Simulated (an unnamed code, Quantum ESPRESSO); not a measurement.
# Band offsets of the GaP/Si(110) superlattice, 5 + 5 layers, a = 5.38 Å, part 3 of 8

Aim: valence and conduction offsets of the GaP/Si(110) superlattice, 5 + 5 layers, a = 5.38 Å from the line-up of mean potentials.

Quantum ESPRESSO 7.5; plane-wave DFT, LDA, GBRV ultrasoft pseudopotentials; geometry and cross-check by the unnamed code with PAW datasets.

So far. Step 2 (Geometry from the unnamed code): The relaxation lowers the energy by 6 meV an atom. Step 3 (Self-consistent run of bulk GaP): The run needed 9 iterations to bring the estimated error under 1e-07 Ry.

### Step 4. Band structure of bulk GaP

The density is frozen and the levels are solved along a path.

Contents of a.bands.in:

```
&control
  prefix = 'a.bands'
  outdir = './out'
  pseudo_dir = './pseudo'
  calculation = 'bands'
/
&system
  ibrav = 0
  nat = 4
  ntyp = 2
  ecutwfc = 40
  ecutrho = 200
  occupations = 'smearing'
  smearing = 'fd'
  degauss = 0.002
  nbnd = 32
/
&electrons
  conv_thr = 1e-07
  mixing_beta = 0.5
  electron_maxstep = 120
/
ATOMIC_SPECIES
  Ga  69.7230  ga_lda_v1.4.uspp.F.UPF
  P   30.9738  p_lda_v1.5.uspp.F.UPF
CELL_PARAMETERS angstrom
  5.38000000000000 0.00000000000000 0.00000000000000
  0.00000000000000 3.80423448278363 0.00000000000000
  0.00000000000000 0.00000000000000 3.80423448278363
ATOMIC_POSITIONS crystal
  Ga  0.000000000000 0.000000000000 0.000000000000
  P   0.250000000000 0.500000000000 0.000000000000
  Ga  0.500000000000 0.500000000000 0.500000000000
  P   0.750000000000 0.000000000000 0.500000000000
K_POINTS crystal_b
6
  0.0000000000 0.0000000000 0.0000000000 20
  1.0000000000 0.0000000000 0.0000000000 1
  0.0000000000 0.0000000000 0.0000000000 20
  0.5000000000 0.0000000000 0.5000000000 1
  0.0000000000 0.0000000000 0.0000000000 20
  0.0000000000 0.5000000000 0.5000000000 1
```

Command:

```sh
$ cp -r out/a.save out/a.bands.save
$ cp out/a.xml out/a.bands.xml
$ OMP_NUM_THREADS=1 mpirun -n 4 pw.x -nk 4 -in a.bands.in > a.bands.out
```

The program printed:

```text
[banner, memory and clock lines left out]
Program PWSCF v.7.5 starts

          URL

     Atomic positions and unit cell read from directory:
     ./out/a.bands.save/

     Found identity + ( -0.5000 -0.5000 -0.5000) symmetry
     This is a supercell, fractional translations are disabled
     Message from routine setup:
     using ibrav=0 with symmetry is DISCOURAGED, use correct ibrav instead

     G-vector sticks info

     bravais-lattice index     =            0
     lattice parameter (alat)  =      10.1667  a.u.
     unit-cell volume          =     525.4283 (a.u.)^3
     number of atoms/cell      =            4
     number of atomic types    =            2
     number of electrons       =        48.00
     number of Kohn-Sham states=           32
     kinetic-energy cutoff     =      40.0000  Ry
     charge density cutoff     =     200.0000  Ry
     Exchange-correlation=  SLA  PZ   NOGX NOGC
                           (   1   1   0   0   0   0   0)

     celldm(1)=  10.166727  celldm(2)=   0.000000  celldm(3)=   0.000000
     celldm(4)=   0.000000  celldm(5)=   0.000000  celldm(6)=   0.000000

     crystal axes: (cart. coord. in units of alat)
               a(1) = (   1.000000   0.000000   0.000000 )
               a(2) = (   0.000000   0.707107   0.000000 )
               a(3) = (   0.000000   0.000000   0.707107 )

     reciprocal axes: (cart. coord. in units 2 pi/alat)
               b(1) = (  1.000000  0.000000  0.000000 )
               b(2) = (  0.000000  1.414214  0.000000 )
               b(3) = (  0.000000  0.000000  1.414214 )

     PseudoPot. # 1 for Ga read from file:
     ./pseudo/ga_lda_v1.4.uspp.F.UPF
     Pseudo is Ultrasoft + core correction, Zval = 19.0
     Generated by new atomic code, or converted to UPF format
     Using radial grid of  871 points,  6 beta functions with:
                l(1) =   0
                l(2) =   0
                l(3) =   1
                l(4) =   1
                l(5) =   2
                l(6) =   2
     Q(r) pseudized with  8 coefficients,  rinner =    1.250   1.250   1.250
                                                       1.250   1.250

     PseudoPot. # 2 for P  read from file:
     ./pseudo/p_lda_v1.5.uspp.F.UPF
     Pseudo is Ultrasoft + core correction, Zval =  5.0
     Generated by new atomic code, or converted to UPF format
     Using radial grid of  903 points,  6 beta functions with:
                l(1) =   0
                l(2) =   0
                l(3) =   1
                l(4) =   1
                l(5) =   2
                l(6) =   2
     Q(r) pseudized with  8 coefficients,  rinner =    1.300   1.300   1.300
                                                       1.300   1.300

     atomic species   valence    mass     pseudopotential
     Ga               19.00    69.72300     Ga( 1.00)
     P                 5.00    30.97380     P ( 1.00)

      8 Sym. Ops. (no inversion) found

   Cartesian axes

     site n.     atom                  positions (alat units)
         1        Ga     tau(   1) = (   0.0000000   0.0000000   0.0000000  )
         2        P      tau(   2) = (   0.2500000   0.3535534   0.0000000  )
         3        Ga     tau(   3) = (   0.5000000   0.3535534   0.3535534  )
         4        P      tau(   4) = (   0.7500000   0.0000000   0.3535534  )

     number of k points=    63  Fermi-Dirac smearing, width (Ry)=  0.0020
                       cart. coord. in units 2pi/alat
        k(    1) = (   0.0000000   0.0000000   0.0000000), wk =   0.0317460
        k(    2) = (   0.0500000   0.0000000   0.0000000), wk =   0.0317460
        k(    3) = (   0.1000000   0.0000000   0.0000000), wk =   0.0317460
        k(    4) = (   0.1500000   0.0000000   0.0000000), wk =   0.0317460
        k(    5) = (   0.2000000   0.0000000   0.0000000), wk =   0.0317460
        k(    6) = (   0.2500000   0.0000000   0.0000000), wk =   0.0317460
        k(    7) = (   0.3000000   0.0000000   0.0000000), wk =   0.0317460
        k(    8) = (   0.3500000   0.0000000   0.0000000), wk =   0.0317460
        k(    9) = (   0.4000000   0.0000000   0.0000000), wk =   0.0317460
        k(   10) = (   0.4500000   0.0000000   0.0000000), wk =   0.0317460
        k(   11) = (   0.5000000   0.0000000   0.0000000), wk =   0.0317460
        k(   12) = (   0.5500000   0.0000000   0.0000000), wk =   0.0317460
        k(   13) = (   0.6000000   0.0000000   0.0000000), wk =   0.0317460
        k(   14) = (   0.6500000   0.0000000   0.0000000), wk =   0.0317460
        k(   15) = (   0.7000000   0.0000000   0.0000000), wk =   0.0317460
        k(   16) = (   0.7500000   0.0000000   0.0000000), wk =   0.0317460
        k(   17) = (   0.8000000   0.0000000   0.0000000), wk =   0.0317460
        k(   18) = (   0.8500000   0.0000000   0.0000000), wk =   0.0317460
        k(   19) = (   0.9000000   0.0000000   0.0000000), wk =   0.0317460
        k(   20) = (   0.9500000   0.0000000   0.0000000), wk =   0.0317460
        k(   21) = (   1.0000000   0.0000000   0.0000000), wk =   0.0317460
        k(   22) = (   0.0000000   0.0000000   0.0000000), wk =   0.0317460
        k(   23) = (   0.0250000   0.0000000   0.0353553), wk =   0.0317460
        k(   24) = (   0.0500000   0.0000000   0.0707107), wk =   0.0317460
        k(   25) = (   0.0750000   0.0000000   0.1060660), wk =   0.0317460
        k(   26) = (   0.1000000   0.0000000   0.1414214), wk =   0.0317460
        k(   27) = (   0.1250000   0.0000000   0.1767767), wk =   0.0317460
        k(   28) = (   0.1500000   0.0000000   0.2121320), wk =   0.0317460
        k(   29) = (   0.1750000   0.0000000   0.2474874), wk =   0.0317460
        k(   30) = (   0.2000000   0.0000000   0.2828427), wk =   0.0317460
        k(   31) = (   0.2250000   0.0000000   0.3181981), wk =   0.0317460
        k(   32) = (   0.2500000   0.0000000   0.3535534), wk =   0.0317460
        k(   33) = (   0.2750000   0.0000000   0.3889087), wk =   0.0317460
        k(   34) = (   0.3000000   0.0000000   0.4242641), wk =   0.0317460
        k(   35) = (   0.3250000   0.0000000   0.4596194), wk =   0.0317460
        k(   36) = (   0.3500000   0.0000000   0.4949747), wk =   0.0317460
        k(   37) = (   0.3750000   0.0000000   0.5303301), wk =   0.0317460
        k(   38) = (   0.4000000   0.0000000   0.5656854), wk =   0.0317460
        k(   39) = (   0.4250000   0.0000000   0.6010408), wk =   0.0317460
        k(   40) = (   0.4500000   0.0000000   0.6363961), wk =   0.0317460
        k(   41) = (   0.4750000   0.0000000   0.6717514), wk =   0.0317460
        k(   42) = (   0.5000000   0.0000000   0.7071068), wk =   0.0317460
        k(   43) = (   0.0000000   0.0000000   0.0000000), wk =   0.0317460
[...]
9.6300   9.6892  12.5979  12.6279  12.6279  12.6541  16.1246  16.1566

          k = 0.5000 0.0000 0.7071 (  2208 PWs)   bands (ev):

   -85.7337 -85.7336 -85.7336 -85.7329 -85.7327 -85.7327  -6.7658  -6.7655
    -6.6442  -6.6441  -6.6438  -6.6437  -6.5510  -6.5508  -6.5503  -6.5502
    -2.5965  -2.5965   1.0633   1.0634   6.8189   6.8189   6.8190   6.8191
     9.6247   9.6247  12.6238  12.6239  12.6239  12.6239  16.1249  16.1250

          k = 0.0000 0.0000 0.0000 (  2245 PWs)   bands (ev):

   -85.7342 -85.7339 -85.7339 -85.7333 -85.7328 -85.7328  -6.8036  -6.6722
    -6.6722  -6.6721  -6.6020  -6.5975  -6.5975  -6.5591  -6.5589  -6.5339
    -4.8188  -1.6216   0.9655   5.1605   5.1605   8.0072   8.0075   8.0075
     9.4272   9.6454   9.9333  11.7847  11.7847  11.7847  16.6658  17.7909

          k = 0.0000 0.0354 0.0354 (  2245 PWs)   bands (ev):

   -85.7342 -85.7339 -85.7338 -85.7333 -85.7329 -85.7329  -6.8032  -6.6734
    -6.6717  -6.6716  -6.6022  -6.5982  -6.5970  -6.5591  -6.5588  -6.5342
    -4.8072  -1.6190   0.9702   5.1319   5.1349   7.8983   7.9710   7.9713
     9.4817   9.7004  10.0385  11.7500  11.8328  11.8329  16.7267  17.6639

          k = 0.0000 0.0707 0.0707 (  2247 PWs)   bands (ev):

   -85.7341 -85.7339 -85.7338 -85.7333 -85.7330 -85.7329  -6.8018  -6.6769
    -6.6704  -6.6703  -6.6027  -6.6002  -6.5956  -6.5596  -6.5584  -6.5350
    -4.7726  -1.6114   0.9840   5.0513   5.0632   7.6233   7.8682   7.8685
     9.6402   9.8604  10.2989  11.6529  11.9717  11.9717  16.9005  17.3416

          k = 0.0000 0.1061 0.1061 (  2257 PWs)   bands (ev):

   -85.7341 -85.7339 -85.7339 -85.7333 -85.7330 -85.7330  -6.7997  -6.6824
    -6.6683  -6.6682  -6.6034  -6.6031  -6.5935  -6.5606  -6.5576  -6.5363
    -4.7152  -1.5995   1.0059   4.9318   4.9577   7.2617   7.7126   7.7128
     9.8904  10.1126  10.6234  11.5143  12.1873  12.1873  16.8900  17.2060

          k = 0.0000 0.1414 0.1414 (  2251 PWs)   bands (ev):

   -85.7341 -85.7340 -85.7338 -85.7332 -85.7331 -85.7329  -6.7968  -6.6897
    -6.6654  -6.6653  -6.6075  -6.6035  -6.5911  -6.5620  -6.5566  -6.5380
    -4.6354  -1.5843   1.0345   4.7896   4.8338   6.8590   7.5203   7.5206
    10.2168  10.4413  10.9160  11.3919  12.4632  12.4632  16.4482  17.1135

          k = 0.0000 0.1768 0.1768 (  2260 PWs)   bands (ev):

   -85.7341 -85.7340 -85.7339 -85.7333 -85.7331 -85.7330  -6.7936  -6.6983
    -6.6618  -6.6617  -6.6122  -6.6038  -6.5883  -6.5638  -6.5554  -6.5401
    -4.5337  -1.5673   1.0675   4.6407   4.7061   6.4363   7.3060   7.3063
    10.6039  10.8310  10.9555  11.4844  12.7848  12.7848  16.0281  16.5355

          k = 0.0000 0.2121 0.2121 (  2268 PWs)   bands (ev):

   -85.7342 -85.7340 -85.7340 -85.7333 -85.7332 -85.7331  -6.7902  -6.7078
    -6.6575  -6.6574  -6.6171  -6.6040  -6.5854  -6.5661  -6.5539  -6.5424
    -4.4109  -1.5501   1.1021   4.4990   4.5865   6.0034   7.0809   7.0812
    10.7872  11.0375  11.2681  11.7211  13.1406  13.1407  15.6856  15.9442

          k = 0.0000 0.2475 0.2475 (  2256 PWs)   bands (ev):

   -85.7341 -85.7339 -85.7339 -85.7333 -85.7330 -85.7330  -6.7869  -6.7179
    -6.6526  -6.6525  -6.6216  -6.6042  -6.5824  -6.5687  -6.5522  -6.5448
    -4.2675  -1.5344   1.1347   4.3759   4.4845   5.5656   6.8535   6.8537
    10.5838  11.5024  11.7391  11.8953  13.5223  13.5223  15.3534  15.3933

          k = 0.0000 0.2828 0.2828 (  2244 PWs)   bands (ev):

   -85.7341 -85.7339 -85.7337 -85.7332 -85.7330 -85.7328  -6.7842  -6.7282
    -6.6473  -6.6472  -6.6254  -6.6043  -6.5799  -6.5716  -6.5504  -6.5469
    -4.1043  -1.5218   1.1616   4.2808   4.4069   5.1258   6.6297   6.6300
    10.3802  11.9420  11.9761  12.2265  13.9236  13.9237  14.7805  14.8075

          k = 0.0000 0.3182 0.3182 (  2244 PWs)   bands (ev):

   -85.7340 -85.7339 -85.7338 -85.7332 -85.7330 -85.7329  -6.7824  -6.7386
    -6.6416  -6.6415  -6.6278  -6.6043  -6.5780  -6.5749  -6.5486  -6.5485
    -3.9222  -1.5137   1.1795   4.2207   4.3586   4.6861   6.4142   6.4144
    10.1866  11.8520  12.4023  12.6868  14.2689  14.3136  14.3401  14.3402

          k = 0.0000 0.3536 0.3536 (  2242 PWs)   bands (ev):

   -85.7340 -85.7339 -85.7337 -85.7331 -85.7330 -85.7328  -6.7818  -6.7486
    -6.6358  -6.6357  -6.6287  -6.6043  -6.5783  -6.5773  -6.5492  -6.5465
    -3.7223  -1.5108   1.1857   4.2001   4.2482   4.3421   6.2101   6.2103
    10.0085  11.6585  12.6078  12.9337  14.0049  14.0855  14.7687  14.7688

          k = 0.0000 0.3889 0.3889 (  2232 PWs)   bands (ev):

   -85.7340 -85.7338 -85.7337 -85.7331 -85.7329 -85.7327  -6.7824  -6.7581
    -6.6300  -6.6299  -6.6277  -6.6043  -6.5818  -6.5780  -6.5486  -6.5446
    -3.5058  -1.5137   1.1795   3.8140   4.2206   4.3586   6.0201   6.0203
     9.8492  11.4068  12.4024  12.6867  14.2689  14.3135  15.2071  15.2071

          k = 0.0000 0.4243 0.4243 (  2248 PWs)   bands (ev):

   -85.7340 -85.7339 -85.7338 -85.7332 -85.7330 -85.7329  -6.7843  -6.7671
    -6.6255  -6.6242  -6.6240  -6.6043  -6.5853  -6.5798  -6.5470  -6.5427
    -3.2746  -1.5218   1.1617   3.3855   4.2807   4.4069   5.8460   5.8462
     9.7110  11.1321  11.9762  12.2264  14.7806  14.8074  15.6531  15.6532

          k = 0.0000 0.4596 0.4596 (  2244 PWs)   bands (ev):

   -85.7339 -85.7339 -85.7338 -85.7331 -85.7330 -85.7329  -6.7870  -6.7752
    -6.6216  -6.6187  -6.6185  -6.6042  -6.5887  -6.5824  -6.5449  -6.5409
    -3.0307  -1.5344   1.1347   2.9657   4.3758   4.4845   5.6894   5.6897
     9.5955  10.8573  11.5026  11.7391  15.3535  15.3932  16.1053  16.1054

          k = 0.0000 0.4950 0.4950 (  2252 PWs)   bands (ev):

   -85.7340 -85.7339 -85.7339 -85.7331 -85.7330 -85.7330  -6.7903  -6.7825
    -6.6171  -6.6135  -6.6134  -6.6040  -6.5918  -6.5853  -6.5425  -6.5392
    -2.7775  -1.5502   1.1021   2.5583   4.4988   4.5865   5.5516   5.5518
     9.5039  10.5955  11.0376  11.2680  15.9443  16.0136  16.5615  16.5615

          k = 0.0000 0.5303 0.5303 (  2244 PWs)   bands (ev):

   -85.7340 -85.7340 -85.7337 -85.7331 -85.7331 -85.7328  -6.7936  -6.7888
    -6.6122  -6.6090  -6.6088  -6.6038  -6.5946  -6.5882  -6.5402  -6.5377
    -2.5199  -1.5674   1.0676   2.1688   4.6406   4.7061   5.4335   5.4337
     9.4372  10.3549  10.6040  10.8310  16.5356  16.6429  17.0185  17.0186

          k = 0.0000 0.5657 0.5657 (  2250 PWs)   bands (ev):

   -85.7340 -85.7339 -85.7338 -85.7331 -85.7331 -85.7330  -6.7969  -6.7941
    -6.6075  -6.6050  -6.6049  -6.6035  -6.5971  -6.5910  -6.5381  -6.5365
    -2.2652  -1.5844   1.0346   1.8052   4.7894   4.8338   5.3359   5.3361
     9.3958  10.1402  10.2169  10.4413  17.1136  17.2588  17.4710  17.4710

          k = 0.0000 0.6010 0.6010 (  2248 PWs)   bands (ev):

   -85.7339 -85.7339 -85.7339 -85.7331 -85.7330 -85.7330  -6.7998  -6.7983
    -6.6034  -6.6031  -6.6018  -6.6016  -6.5991  -6.5935  -6.5364  -6.5354
    -2.0253  -1.5996   1.0060   1.4800   4.9316   4.9577   5.2594   5.2596
     9.3795   9.8906   9.9550  10.1126  17.6622  17.8302  17.9079  17.9080

          k = 0.0000 0.6364 0.6364 (  2242 PWs)   bands (ev):

   -85.7340 -85.7338 -85.7338 -85.7331 -85.7330 -85.7329  -6.8019  -6.8013
    -6.6026  -6.6006  -6.6003  -6.5994  -6.5992  -6.5955  -6.5352  -6.5346
    -1.8193  -1.6115   0.9841   1.2126   5.0511   5.0632   5.2044   5.2047
     9.3867   9.6404   9.8027   9.8604  18.1575  18.3055  18.3056  18.3075

          k = 0.0000 0.6718 0.6718 (  2232 PWs)   bands (ev):

   -85.7339 -85.7338 -85.7337 -85.7330 -85.7329 -85.7329  -6.8032  -6.8031
    -6.6022  -6.6015  -6.5984  -6.5980  -6.5976  -6.5970  -6.5345  -6.5340
    -1.6747  -1.6191   0.9703   1.0310   5.1317   5.1350   5.1713   5.1715
     9.4106   9.4818   9.6914   9.7004  18.5543  18.6116  18.6117  18.6248

          k = 0.0000 0.7071 0.7071 (  2212 PWs)   bands (ev):

   -85.7337 -85.7337 -85.7336 -85.7328 -85.7328 -85.7328  -6.8037  -6.8037
    -6.6021  -6.6017  -6.5978  -6.5975  -6.5975  -6.5970  -6.5342  -6.5338
    -1.6217  -1.6217   0.9655   0.9657   5.1603   5.1603   5.1605   5.1605
     9.4273   9.4273   9.6454   9.6455  18.7341  18.7341  18.7341  18.7342

     XML data file, pseudopotentials, collected wavefunctions

```

Numbers from this step:

- valence top, on the run's zero: 8.007 eV
- conduction bottom, on the run's zero: 9.379 eV
- gap by band count: 1.372 eV

Band numbers count within the set of bands kept for display; the cell holds two formula units, so the X point along 001 folds onto the zone centre. Electronic bands along the path, in eV, zero at the Fermi level, which the smearing puts inside the gap; v1 is the highest filled band, c1 the lowest empty one:

```csv
point,v4,v3,v2,v1,c1,c2,c3,c4
L,-1.93,-1.93,-1.93,-1.93,0.87,0.87,3.87,3.87
halfway,-4.19,-2.91,-1.45,-1.45,1.38,1.56,3.92,3.92
Γ,-3.59,-0.74,-0.74,-0.74,0.68,0.89,1.18,3.03
halfway,-4.50,-4.41,-2.54,-2.54,1.26,2.91,3.86,4.18
X,-3.59,-3.59,-3.59,-3.59,0.68,0.68,0.89,0.89
```

### Step 5. Potential by pp.x of bulk GaP

plot_num = 11 writes the bare and Hartree potential, whose mean serves as the common reference.

Contents of a.pot.in:

```
&inputpp
  prefix = 'a'
  outdir = './out'
  filplot = 'a.pot.dat'
  plot_num = 11
/
```

Command:

```sh
$ OMP_NUM_THREADS=1 mpirun -n 4 pp.x -in a.pot.in > a.pot.out
```

The program printed:

```text
[banner, memory and clock lines left out]
Program POST-PROC v.7.5 starts

          URL

     ./out/a.save/

     IMPORTANT: XC functional enforced from input :
     Exchange-correlation= PZ
                           (   1   1   0   0   0   0   0)
     Any further DFT definition will be discarded
     Please, verify this is what you really want

     Check: negative core charge=   -0.000001

     Calling punch_plot, plot_num =  11
     Writing data to file  a.pot.dat
     Message from routine chdens:
     namelist plot not found or invalid, exiting
```

Electrostatic potential energy of an electron; zero at the Fermi level, which the smearing puts inside the gap. Potential energy, planar mean against z:

| z (Å) | potential energy, planar mean (eV) |
| --- | --- |
| 0.00 | -10.8 |
| 0.11 | -10.5 |
| 0.21 | -9.55 |
| 0.32 | -8.16 |
| 0.42 | -6.43 |
| 0.53 | -4.62 |
| 0.63 | -2.98 |
| 0.74 | -1.76 |
| 0.85 | -1.04 |
| 0.95 | -0.804 |
| 1.06 | -1.04 |
| 1.16 | -1.76 |
| 1.27 | -2.98 |
| 1.37 | -4.62 |
| 1.48 | -6.43 |
| 1.59 | -8.16 |
| 1.69 | -9.55 |
| 1.80 | -10.5 |
| 1.90 | -10.8 |
| 2.01 | -10.5 |
| 2.11 | -9.55 |
| 2.22 | -8.16 |
| 2.32 | -6.43 |
| 2.43 | -4.62 |
| 2.54 | -2.98 |
| 2.64 | -1.76 |
| 2.75 | -1.04 |
| 2.85 | -0.804 |
| 2.96 | -1.04 |
| 3.06 | -1.76 |
| 3.17 | -2.98 |
| 3.28 | -4.62 |
| 3.38 | -6.43 |
| 3.49 | -8.16 |
| 3.59 | -9.55 |
| 3.70 | -10.5 |

### Step 6. Macroscopic average of bulk GaP

A running mean over one period damps the atomic wiggles and leaves the mean of this pseudopotential's potential.

Contents of a.avg.in:

```
1
a.pot.dat
1.0
40
3
7.1889612863
```

Command:

```sh
$ OMP_NUM_THREADS=1 average.x < a.avg.in > a.avg.out
```

The program printed:

```text
[banner, memory and clock lines left out]
Program AVERAGE v.7.5 starts

          URL

     Reading header from file  a.pot.dat
     Reading data from file  a.pot.dat
     Output written to file avg.dat

[...]
```

Numbers from this step:

```
average.x's running mean over the crystal, on the run's own zero                  : 3.109 eV
mean potential by an exact Fourier window over the crystal, on the run's own zero : 3.109 eV
```

Electrostatic potential energy of an electron; zero at the Fermi level, which the smearing puts inside the gap; window 3.8042 Å. The potential energy, running mean stays at -5.64 eV for z from 0 to 3.71 Å.

(Continued in part 4 of 8.)

[Logs are printed without paths, hosts, clocks, repeated set-up lines and the standing remarks that a program may print on its own settings, such as how far it seeks lower states.]

[Hosts, paths, dates, database ids (printed as entryN), source tags and the programs' standing remarks are cut or masked in the printed files.]

[Maps of the electrostatic potential energy from the unnamed code leave out the sawtooth potential of an applied field or a dipole correction, so their vacuum need not be flat; planar profiles and work functions include it.]
